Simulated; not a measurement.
Entries from a set of simulations; values are calculated unless marked as measured.

### Relaxing twisted graphene double bilayer, 87.80° (104 atoms)

The cell holds 104 atoms: 104 C. Its edges and angles: a = 8.870 Å, b = 8.870 Å, c = 24.080 Å, α = 90.0°, β = 90.0°, γ = 120.0°. It derives from C (graphene). graphene (a = 2.46 A) under graphene (a = 2.46 A), double bilayer, commensurate cell of 13 unit cells a layer, twist 87.80 deg; facing atoms 3.44, 3.32, 3.32 A apart; 14 A of vacuum; minimised with a classical potential; then relaxed. Regions: layer 1, 26 atoms (26 C); layer 2, 26 atoms (26 C); layer 3, 26 atoms (26 C); layer 4, 26 atoms (26 C). Vacuum lies along c.

* method: Kohn-Sham DFT, PBE+D4, PAW (set soft_2), plane waves
* program: unnamed code
* settings of one run: cutoff 420 eV, 2×2×1 k-mesh, Fermi-Dirac occupations, smearing width 0.05 eV, threads 4, repeats 1×1×1
* cost: 3 runs, 2.5 min in all on 4 threads of Arm Neoverse V1, shared host (the runs of this entry)
* notes: The program’s warnings: structure snapped to symmetry and xc potential rough in thin density. The potential stands 4.22 eV above the Fermi level over the upper face and 4.22 eV under the lower one, a reading of the work function, with no dipole correction. The Fermi level falls in a spacing of 2.4 eV between levels, so it is uncertain by that much.
* energy change in the relaxation: -0.033 meV/atom
* r.m.s. displacement: 0.023 Å
* largest displacement: 0.025 Å
* free energy per atom: -251.0955 eV/atom
* r.m.s. force component: 0.00458 eV/Å
* potential in mid-vacuum, over the Fermi level: 4.22 eV
* wall time of the 3 DFT runs: 2.5 min

Relaxation lowers the energy by 0.033 meV/atom and moves atoms by 0.023 Å r.m.s.; the r.m.s. force component goes from 0.012 to 0.0046 eV/Å. By the final cutoffs no bond was broken or made. From the first step to the last the energy fell by 0.003 eV, and the largest move was 0.025 Å (C68, with 5 other atoms within 2 % of it).

[Hosts, paths, dates, database ids (printed as entryN), source tags and the programs' standing remarks are cut or masked in the printed files.]
